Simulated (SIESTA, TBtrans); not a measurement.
# Transport through 5 atomic layers of AlAs(001), As-terminated, between Al(100) leads (relaxed at zero bias, lead layers held), first of a series, part 2 of 4

Aim: the trend of the conductance over a series that starts from 5 atomic layers of AlAs(001), As-terminated, between Al(100) leads (relaxed at zero bias, lead layers held). The current runs along the third cell vector; the first and last atoms are layers of the leads.

SIESTA 5.4.2 and TBtrans 5.4.2; PBE, numerical atomic orbitals (DZP), PseudoDojo norm-conserving files converted to PSML; Green functions with half-infinite leads (the session's first sound run).

So far. Step 2 (Relaxing the channel): The path lists 11 of the run's 12 geometries; the energy of the last one is missing from the table. From the first geometry to the last the energy changes by -0.955 eV. Step 3 (The electrode): SIESTA lists orbital radii in bohr. The longest on the lead's atoms, 7.97 bohr, is 4.22 Å, so two such orbitals overlap up to 8.43 Å; the nearest atoms of layers two apart are 10.30 Å apart.

### Step 4. The junction at zero bias, 31 atoms, case layers 5

This step: PBE, numerical atomic orbitals (DZP), PseudoDojo norm-conserving files converted to PSML; periodic run of the junction (SIESTA 5.4.2).

System of this step: 5 atomic layers of AlAs(001), As-terminated, between Al(100) leads as built, then relaxed. The cell holds 31 atoms: 28 Al and 3 As. Cell: a = 4.040 Å, b = 4.040 Å, c = 32.862 Å, α = 90.0°, β = 90.0°, γ = 90.0°. Regions: left electrode layer, 8 atoms (8 Al); scattering region, 15 atoms (12 Al and 3 As); right electrode layer, 8 atoms (8 Al). The structure's axis is c.

The junction runs as a periodic cell, and its Hamiltonian is saved for the transmission.

The input, DEV.fdf:

```
SystemLabel DEV
NumberOfAtoms 31
NumberOfSpecies 2
%block ChemicalSpeciesLabel
  1 13 Al
  2 33 As
%endblock ChemicalSpeciesLabel
LatticeConstant 1.0 Ang
%block LatticeVectors
  4.040000 0.000000 0.000000
  0.000000 4.040000 0.000000
  0.000000 0.000000 32.862418
%endblock LatticeVectors
AtomicCoordinatesFormat Ang
%block AtomicCoordinatesAndAtomicSpecies
  0.000000 0.000000 1.010000 1
  2.020000 2.020000 1.010000 1
  2.020000 0.000000 3.030000 1
  0.000000 2.020000 3.030000 1
  0.000000 0.000000 5.050000 1
  2.020000 2.020000 5.050000 1
  2.020000 0.000000 7.070000 1
  0.000000 2.020000 7.070000 1
  -0.000000 0.000000 8.931894 1
  2.020000 2.020000 9.023279 1
  2.020000 -0.000001 10.782191 1
  0.000000 2.020002 10.923883 1
  -0.000000 0.000016 12.603096 2
  2.019999 0.000000 14.040336 1
  2.019999 2.020000 15.426355 2
  -0.000001 2.020000 16.813973 1
  0.000000 0.000000 18.251943 2
  2.020000 -0.000000 19.941462 1
  -0.000000 2.020000 20.094865 1
  0.000000 -0.000000 21.966506 1
  2.020000 2.020000 21.867711 1
  2.020000 -0.000000 23.885989 1
  -0.000000 2.020000 23.874252 1
  0.000000 0.000000 25.792418 1
  2.020000 2.020000 25.792418 1
  2.020000 0.000000 27.812418 1
  0.000000 2.020000 27.812418 1
  0.000000 0.000000 29.832418 1
  2.020000 2.020000 29.832418 1
  2.020000 0.000000 31.852418 1
  0.000000 2.020000 31.852418 1
%endblock AtomicCoordinatesAndAtomicSpecies
XC.Functional GGA
XC.Authors PBE
PAO.BasisSize DZP
PAO.EnergyShift 0.01 Ry
PAO.SplitNorm 0.15
Mesh.Cutoff 250 Ry
ElectronicTemperature 300 K
Spin non-polarized
MaxSCFIterations 200
SCF.MustConverge true
SCF.DM.Tolerance 0.0001
SCF.H.Tolerance 0.001 eV
SCF.Mixer.Method Pulay
SCF.Mixer.Weight 0.05
SCF.Mixer.History 10
WriteMullikenPop 1
%block kgrid.MonkhorstPack
  6 0 0 0.0
  0 6 0 0.0
  0 0 2 0.0
%endblock kgrid.MonkhorstPack
%block TS.Elecs
  Left
  Right
%endblock TS.Elecs
%block TS.Elec.Left
  HS ELEC.TSHS
  DM-init bulk
  chemical-potential Left
  semi-inf-direction -A3
  electrode-position 1
  bulk true
  Eta 0.0001 eV
  Out-of-core true
  tbt.Out-of-core false
%endblock TS.Elec.Left
%block TS.Elec.Right
  HS ELEC.TSHS
  DM-init bulk
  chemical-potential Right
  semi-inf-direction +A3
  electrode-position end -1
  bulk true
  Eta 0.0001 eV
  Out-of-core true
  tbt.Out-of-core false
%endblock TS.Elec.Right
%block TS.ChemPots
  Left
  Right
%endblock TS.ChemPots
%block TS.ChemPot.Left
  mu V/2
  contour.eq
    begin
      C-Left
      T-Left
    end
%endblock TS.ChemPot.Left
%block TS.Contour.C-Left
  part circle
  from -60.0 eV + V/2 to -10 kT + V/2
  points 40
  method g-legendre
%endblock TS.Contour.C-Left
%block TS.Contour.T-Left
  part tail
  from prev to inf
  points 10
  method g-fermi
%endblock TS.Contour.T-Left
%block TS.ChemPot.Right
  mu -V/2
  contour.eq
    begin
      C-Right
      T-Right
    end
%endblock TS.ChemPot.Right
%block TS.Contour.C-Right
  part circle
  from -60.0 eV - V/2 to -10 kT - V/2
  points 40
  method g-legendre
%endblock TS.Contour.C-Right
%block TS.Contour.T-Right
  part tail
  from prev to inf
  points 10
  method g-fermi
%endblock TS.Contour.T-Right
TS.Elecs.Neglect.Principal true
TS.Contours.Eq.Pole 2.5 eV
%block TS.Contours.nEq
  neq
%endblock TS.Contours.nEq
%block TS.Contour.nEq.neq
  part line
  from -|V|/2 - 5 kT to |V|/2 + 5 kT
  delta 0.02 eV
  method mid-rule
%endblock TS.Contour.nEq.neq
Diag.ParallelOverK true
SaveElectrostaticPotential true
DM.UseSaveDM true
SolutionMethod diagon
TS.HS.Save true
```

Started as:

```console
$ OMP_NUM_THREADS=1 mpirun -n 4 siesta DEV.fdf > s0.scf0.out
```

Output:

```text
[set-up: chosen lines alone; mixer, timer, moment and ruler lines and repeats of a warning are left out throughout]
                           *  WELCOME TO SIESTA  *
reinit: Reading from file DEV.fdf
reinit: System Label: DEV
Semicore shell(s) with 10 electrons included in the valence for As
# WARNING: This information might be incomplete!
siesta: System type = bulk
initatomlists: Number of atoms, orbitals, and projectors:     31   418   558
redata: Spin configuration                          = none
redata: Mesh Cutoff                                 =   250.0000 Ry
redata: Max. number of SCF Iter                     =      200
Total number of electrons:   129.000000
siesta: k-grid: Number of k-points = 46
Attempting to read DM from file... Failed...
InitMesh: MESH = 40 x 40 x 320 = 512000
InitMesh: Mesh cutoff (required, used) =   250.000   262.061 Ry
[...]
iscf     Eharris(eV)        E_KS(eV)     FreeEng(eV)     dDmax    Ef(eV) dHmax(eV)
   scf:    1   -10242.610860   -10387.045873   -10387.063012  1.780765 -4.482990 37.432100
   scf:    2    -9315.346502   -10107.831879   -10107.855671  0.391749 -4.273845110.909103
   scf:    3   -10374.496760   -10417.041929   -10417.062003  0.304140 -4.364260  9.535744
   scf:    4   -10415.473602   -10417.738689   -10417.759275  0.040447 -4.351032  6.642665
   scf:    5   -10419.036492   -10419.001005   -10419.021668  0.015843 -4.349156  2.030138
   scf:    6   -10419.143715   -10419.132133   -10419.152863  0.013421 -4.349470  1.187209
   scf:    7   -10419.052604   -10419.150433   -10419.171364  0.007107 -4.360938  1.931470
   scf:    8   -10419.192525   -10419.207723   -10419.228680  0.010527 -4.366212  0.458905
   scf:    9   -10419.218026   -10419.218406   -10419.239486  0.005980 -4.374042  0.706590
   scf:   10   -10419.171053   -10419.209524   -10419.230609  0.008283 -4.379659  0.796541
   scf:   11   -10419.217381   -10419.226952   -10419.248218  0.013363 -4.386044  0.367957
   scf:   12   -10419.226792   -10419.227814   -10419.249067  0.003061 -4.385271  0.241987
   scf:   13   -10419.207359   -10419.222447   -10419.243684  0.002161 -4.385696  0.496346
   scf:   14   -10419.229322   -10419.228947   -10419.250243  0.003593 -4.387043  0.050904
   scf:   15   -10419.229110   -10419.229036   -10419.250341  0.000590 -4.387330  0.032880
   scf:   16   -10419.229190   -10419.229131   -10419.250450  0.000948 -4.387666  0.018342
   scf:   17   -10419.229154   -10419.229144   -10419.250461  0.000099 -4.387607  0.009791
   scf:   18   -10419.229175   -10419.229161   -10419.250479  0.000208 -4.387474  0.003539
   scf:   19   -10419.229164   -10419.229163   -10419.250480  0.000039 -4.387442  0.002418
   scf:   20   -10419.229165   -10419.229164   -10419.250483  0.000070 -4.387393  0.001127
   scf:   21   -10419.229165   -10419.229164   -10419.250484  0.000070 -4.387306  0.000647
SCF Convergence by DM+H criterion
max |DM_out - DM_in|         :     0.0000703556
max |H_out - H_in|      (eV) :     0.0006471625
SCF cycle converged after 21 iterations
[...]
siesta: E_KS(eV) =           -10419.2292
[...]
Max    0.463865    constrained
[...]
siesta: Final energy (eV):
siesta:  Band Struct. =   -2123.026299
siesta:       Kinetic =    6885.008656
siesta:       Hartree =   10735.606742
siesta:         Edftu =       0.000000
siesta:       Eso     =       0.000000
siesta:    Ext. field =       0.000000
siesta:         Exch. =   -2550.628320
siesta:         Corr. =    -219.816339
siesta:     Bulk bias =       0.000000
siesta:   Exch.-corr. =   -2770.444658
siesta:  Ion-electron =  -28335.941355
siesta:       Ion-ion =    3066.541450
siesta:       Ekinion =       0.000000
siesta: D3 dispersion =       0.000000
siesta:         Total =  -10419.229164
siesta:         Fermi =      -4.387306
siesta: Atomic forces (eV/Ang):
siesta:      1   -0.000000    0.000000    0.029870
siesta:      2    0.000000    0.000000    0.054384
siesta:      3    0.000000   -0.000001    0.020377
siesta:      4   -0.000000    0.000001   -0.060197
siesta:      5   -0.000000    0.000001   -0.120600
siesta:      6    0.000000    0.000001    0.020560
siesta:      7    0.000000    0.000001   -0.376582
siesta:      8   -0.000000   -0.000001   -0.463865
siesta:      9   -0.000000    0.000004   -0.055276
siesta:     10   -0.000000   -0.000005    0.074715
siesta:     11   -0.000000   -0.000008   -0.188859
siesta:     12    0.000000    0.000033   -0.038231
siesta:     13   -0.000007    0.000033    0.445879
siesta:     14    0.000007    0.000004    0.156121
siesta:     15    0.000000    0.000004    0.008070
siesta:     16   -0.000000    0.000002   -0.145791
siesta:     17   -0.000001    0.000002   -0.331794
siesta:     18    0.000000    0.000000    0.112085
siesta:     19   -0.000000   -0.000000    0.261676
siesta:     20   -0.000000    0.000000    0.091184
siesta:     21    0.000000   -0.000000   -0.019620
siesta:     22    0.000000    0.000000   -0.132249
siesta:     23   -0.000000   -0.000000   -0.128711
siesta:     24   -0.000000    0.000000    0.432142
siesta:     25    0.000000   -0.000000    0.304362
siesta:     26    0.000000   -0.000001    0.087594
siesta:     27   -0.000000   -0.000000    0.005068
siesta:     28   -0.000000    0.000000   -0.004521
siesta:     29    0.000000    0.000000   -0.031934
siesta:     30    0.000000   -0.000000   -0.003114
siesta:     31    0.000000   -0.000001   -0.011691
siesta: ----------------------------------------
siesta:    Tot   -0.000001    0.000069   -0.008947
[...]
WARNING: BASIS_ENTHALPY and BASIS_HARRIS_ENTHALPY files are deprecated. They will be removed in future releases.
[...]
Mulliken Atomic Populations:
Atom #   charge [q] valence [e]  Species
     1    -0.001975    3.001975  Al
     2    -0.003165    3.003165  Al
     3    -0.004116    3.004116  Al
     4    -0.003084    3.003084  Al
     5    -0.003532    3.003532  Al
     6    -0.015376    3.015376  Al
     7     0.039086    2.960914  Al
     8     0.021766    2.978234  Al
     9     0.064504    2.935496  Al
    10     0.108265    2.891735  Al
    11    -0.076709    3.076709  Al
    12    -0.217702    3.217702  Al
    13     0.442817   14.557183  As
    14    -0.691978    3.691978  Al
    15     0.677101   14.322899  As
    16    -0.691168    3.691168  Al
    17     0.447779   14.552221  As
    18    -0.220946    3.220946  Al
    19    -0.079192    3.079192  Al
    20     0.036369    2.963631  Al
    21     0.101805    2.898195  Al
    22     0.025160    2.974840  Al
    23     0.048162    2.951838  Al
    24     0.022647    2.977353  Al
    25     0.010041    2.989959  Al
    26    -0.011210    3.011210  Al
    27    -0.014888    3.014888  Al
    28    -0.002965    3.002965  Al
    29    -0.004237    3.004237  Al
    30    -0.001617    3.001617  Al
    31    -0.001640    3.001640  Al
--------------------
 Total    -0.000000
[...]
Job completed
Job completed
```

Run time: 2.6 min. Hardware: 4 MPI ranks of Arm Neoverse V1, shared host; peak memory 1.6 GiB.

Numbers from this step:

* free energy: -10419.2505 eV
* Fermi energy: -4.387 eV
* orbitals: 418
* lead step: -0.05660 eV

This run is periodic; the leads' self-energies come in only at the next step. Counted from each run's Fermi level, the end layer's on-site energies lie 0.057 eV from those of the bulk electrode, a step that scatters a little. The largest force on an atom between the electrode layers is 0.45 eV/Å.

### Step 5. Transmission at zero bias, 31 atoms

This step: PBE, numerical atomic orbitals (DZP), PseudoDojo norm-conserving files converted to PSML; Hamiltonian of the periodic cell between leads' self-energies (TBtrans 5.4.2).

T(E) comes from the Green function of the saved Hamiltonian with both leads attached, energy by energy.

The input, TBT.fdf:

```
TS.Voltage 0 eV
TBT.HS DEV.TSHS
%block TBT.k
  12 0 0 0.0
  0 12 0 0.0
  0 0 1 0.0
%endblock TBT.k
%block TBT.Contour.line
  from -1.02 eV to 1.02 eV
  delta 0.04 eV
  method mid-rule
%endblock TBT.Contour.line
TBT.T.Bulk true
TBT.DOS.Gf true
TBT.T.Eig 0
TBT.Elecs.Eta 0.0001 eV
%include DEV.fdf
```

Started as:

```console
$ OMP_NUM_THREADS=1 mpirun -n 4 tbtrans TBT.fdf > s0.tbt0.out
```

Output:

```text
[set-up: chosen lines alone; mixer, timer, moment and ruler lines and repeats of a warning are left out throughout]
                           *  WELCOME TO TBtrans  *
reinit: Reading from file TBT.fdf
reinit: System Label: DEV
tbt: Number of transport k-points = 74
tbt: Electronic temperature (reference)             =  300.0000 K
tbt: No applied bias
tbt:           >> Electrodes <<
tbt: >> Left
tbt:   Chemical shift                               =    0.000000 eV
tbt:   Electronic temperature                       =  300.000000 K
tbt:   Electrode self-energy imaginary Eta          =  0.1000E-03 eV
tbt: >> Right
tbt:   Chemical shift                               =    0.000000 eV
tbt:   Electronic temperature                       =  300.000000 K
tbt:   Electrode self-energy imaginary Eta          =  0.1000E-03 eV
ts:              >> TBtrans contour <<
 Left principal cell is perfect!
 Right principal cell is perfect!
Region (15): [A]-device
  [ 9 -- 23 ]
  [ 1 -- 8 ]
  [ 9 -- 14 ]
  [ 24 -- 31 ]
  [ 17 -- 23 ]
Region (3): [TRI] device region
tbt: [memory] sum of electrode and sparse: 22.693 MB
tbt: Estimated file size of DEV.TBT.nc: 6.069 MB
[...]
Currents (ensure entire Fermi function window):
Left -> Right, V [V] / I [A]:  0.00000     V /  0.00000     A
Left -> Right, V [V] / P [W]:  0.00000     V /  0.00000     W
```

Run time: 2.2 min. Hardware: 4 MPI ranks; peak memory 0.26 GiB.

Numbers from this step:

```yaml
transmission_at_the_fermi_level: 0.2657
open_channels_of_the_lead: 3.173
conductance: 0.2818 G₀
conductance_per_area: 1.34e14 S/m²
```

One spin. Transmission against energy, zero at the Fermi level:

```
energy (eV)  transmission
     -1.000         0.197
     -0.960         0.214
     -0.880         0.204
     -0.840         0.192
     -0.800         0.201
     -0.720         0.176
     -0.680         0.166
     -0.640         0.161
     -0.560         0.175
     -0.520         0.182
     -0.440         0.213
     -0.400         0.231
     -0.360         0.240
     -0.280         0.264
     -0.240         0.286
     -0.200         0.286
     -0.120         0.258
     -0.080         0.276
     -0.040         0.271
      0.000         0.266
      0.040         0.310
      0.080         0.311
      0.120         0.316
      0.200         0.346
      0.240         0.357
      0.280         0.366
      0.320         0.437
      0.360         0.429
      0.400         0.405
      0.440         0.391
      0.520         0.427
      0.560         0.437
      0.640         0.473
      0.680         0.486
      0.720         0.525
      0.800         0.554
      0.840         0.565
      0.880         0.572
      0.960         0.599
      1.000         0.577
```

At the mean Fermi level; k in fractions of b1, b2. Transmission by k, the first 40 of 74 rows:

```
      k1       k2    weight         t
 -0.4167        0   0.01389    0.4679
 -0.3333        0   0.01389    0.4896
   -0.25        0   0.01389    0.4699
 -0.1667        0   0.01389    0.5969
-0.08333        0   0.01389    0.6818
       0        0  0.006944    0.3046
     0.5        0  0.006944   7.68e-4
 -0.4167  0.08333   0.01389  0.004201
 -0.3333  0.08333   0.01389    0.2989
   -0.25  0.08333   0.01389   0.05068
 -0.1667  0.08333   0.01389    0.1223
-0.08333  0.08333   0.01389    0.3126
       0  0.08333   0.01389    0.6329
 0.08333  0.08333   0.01389    0.3126
  0.1667  0.08333   0.01389    0.1223
    0.25  0.08333   0.01389   0.05068
  0.3333  0.08333   0.01389    0.2989
  0.4167  0.08333   0.01389  0.004201
     0.5  0.08333   0.01389  0.001366
 -0.4167   0.1667   0.01389    0.1577
 -0.3333   0.1667   0.01389    0.3053
   -0.25   0.1667   0.01389    0.2091
 -0.1667   0.1667   0.01389    0.1466
-0.08333   0.1667   0.01389    0.1384
       0   0.1667   0.01389    0.5948
 0.08333   0.1667   0.01389    0.1384
  0.1667   0.1667   0.01389    0.1466
    0.25   0.1667   0.01389    0.2091
  0.3333   0.1667   0.01389    0.3053
  0.4167   0.1667   0.01389    0.1577
     0.5   0.1667   0.01389   0.03204
 -0.4167     0.25   0.01389    0.2088
 -0.3333     0.25   0.01389    0.4989
   -0.25     0.25   0.01389    0.3024
 -0.1667     0.25   0.01389    0.2053
-0.08333     0.25   0.01389   0.03743
       0     0.25   0.01389    0.5494
 0.08333     0.25   0.01389   0.03743
  0.1667     0.25   0.01389    0.2053
    0.25     0.25   0.01389    0.3024
```

Mulliken DOS an atom, one spin over height of the atomic layer and energy from the Fermi level.

Ten even steps from '0' (0.045 states/eV) to '9' (0.304 states/eV), each cell a mean:
```
6845254776
8946254887
5845154876
4744143765
4734143654
4734154764
4755154754
4744144664
4745143654
3533033554
5844144765
4622022554
4521012554
4521012554
4522022554
3522022554
4521012554
4421012453
5521012565
5521012564
4421012443
4421012455
```
Columns: height of the atomic layer (Å) from 8.98 to 23.9 (not evenly spaced); rows upwards: energy from the Fermi level (eV) from -1 to 1.

One spin. The open channels of the lead by energy, zero at the Fermi level:

energy (eV), open channels of the lead and a bar from the least value:
```
   -1.000       3.09 ####
   -0.920       3.14 ######
   -0.880       3.14 ######
   -0.800       3.09 ####
   -0.720       3.03 #
   -0.640       3.03 #
   -0.600       3.06 ###
   -0.520       3.01 
   -0.440       3.01 
   -0.360       3.12 #####
   -0.320       3.14 ######
   -0.240       3.20 #########
   -0.160       3.26 ###########
   -0.120       3.26 ###########
   -0.040       3.31 ##############
    0.000       3.17 ########
    0.040       3.23 ##########
    0.120       3.17 ########
    0.160       3.13 ######
    0.240       3.13 ######
    0.320       3.35 ################
    0.360       3.35 ################
    0.440       3.30 #############
    0.520       3.55 #########################
    0.600       3.66 ##############################
    0.640       3.60 ###########################
    0.720       3.66 ##############################
    0.800       3.60 ###########################
    0.880       3.55 #########################
    0.920       3.58 ##########################
    1.000       3.66 ##############################
```

One spin; device region. Density of states, device against energy, zero at the Fermi level; read off at these points:

energy (eV), density of states, device (states/eV) and a bar from the least value:
```
   -1.000       2.33 ######
   -0.920       2.05 #
   -0.800       2.25 #####
   -0.720       2.36 #######
   -0.600       2.00 
   -0.520       2.13 ##
   -0.440       2.13 ###
   -0.320       2.31 ######
   -0.240       2.27 #####
   -0.160       2.30 ######
   -0.040       2.22 ####
    0.000       2.90 ################
    0.040       3.37 #########################
    0.160       2.38 #######
    0.200       2.84 ###############
    0.240       2.61 ###########
    0.320       2.86 ################
    0.440       3.19 ######################
    0.520       2.73 #############
    0.600       2.61 ###########
    0.720       2.84 ###############
    0.800       3.05 ###################
    0.880       3.65 ##############################
    0.920       3.19 ######################
    1.000       3.11 ####################
```

The conductance is 0.282 G0. By hand: With G0 = 2e²/h = 77.48 µS, G = 0.282 × 77.48 µS = 21.8 µS, a resistance of 45.8 kΩ a cell. Per area that is a resistance of 0.00748 Ω µm², or 6.82 fΩ m² once the contact resistance of the lead's 3.234 channels (thermal mean) is taken off.

[end of part 2 of 4]

[Logs are printed without paths, hosts, clocks, repeated set-up lines and the standing remarks that a program may print on its own settings, such as how far it seeks lower states.]

[Hosts, paths, dates, database ids (printed as entryN), source tags and the programs' standing remarks are cut or masked in the printed files.]

[The hand estimate by Mott's formula is printed only where it lies within 25 % of the full integral.]
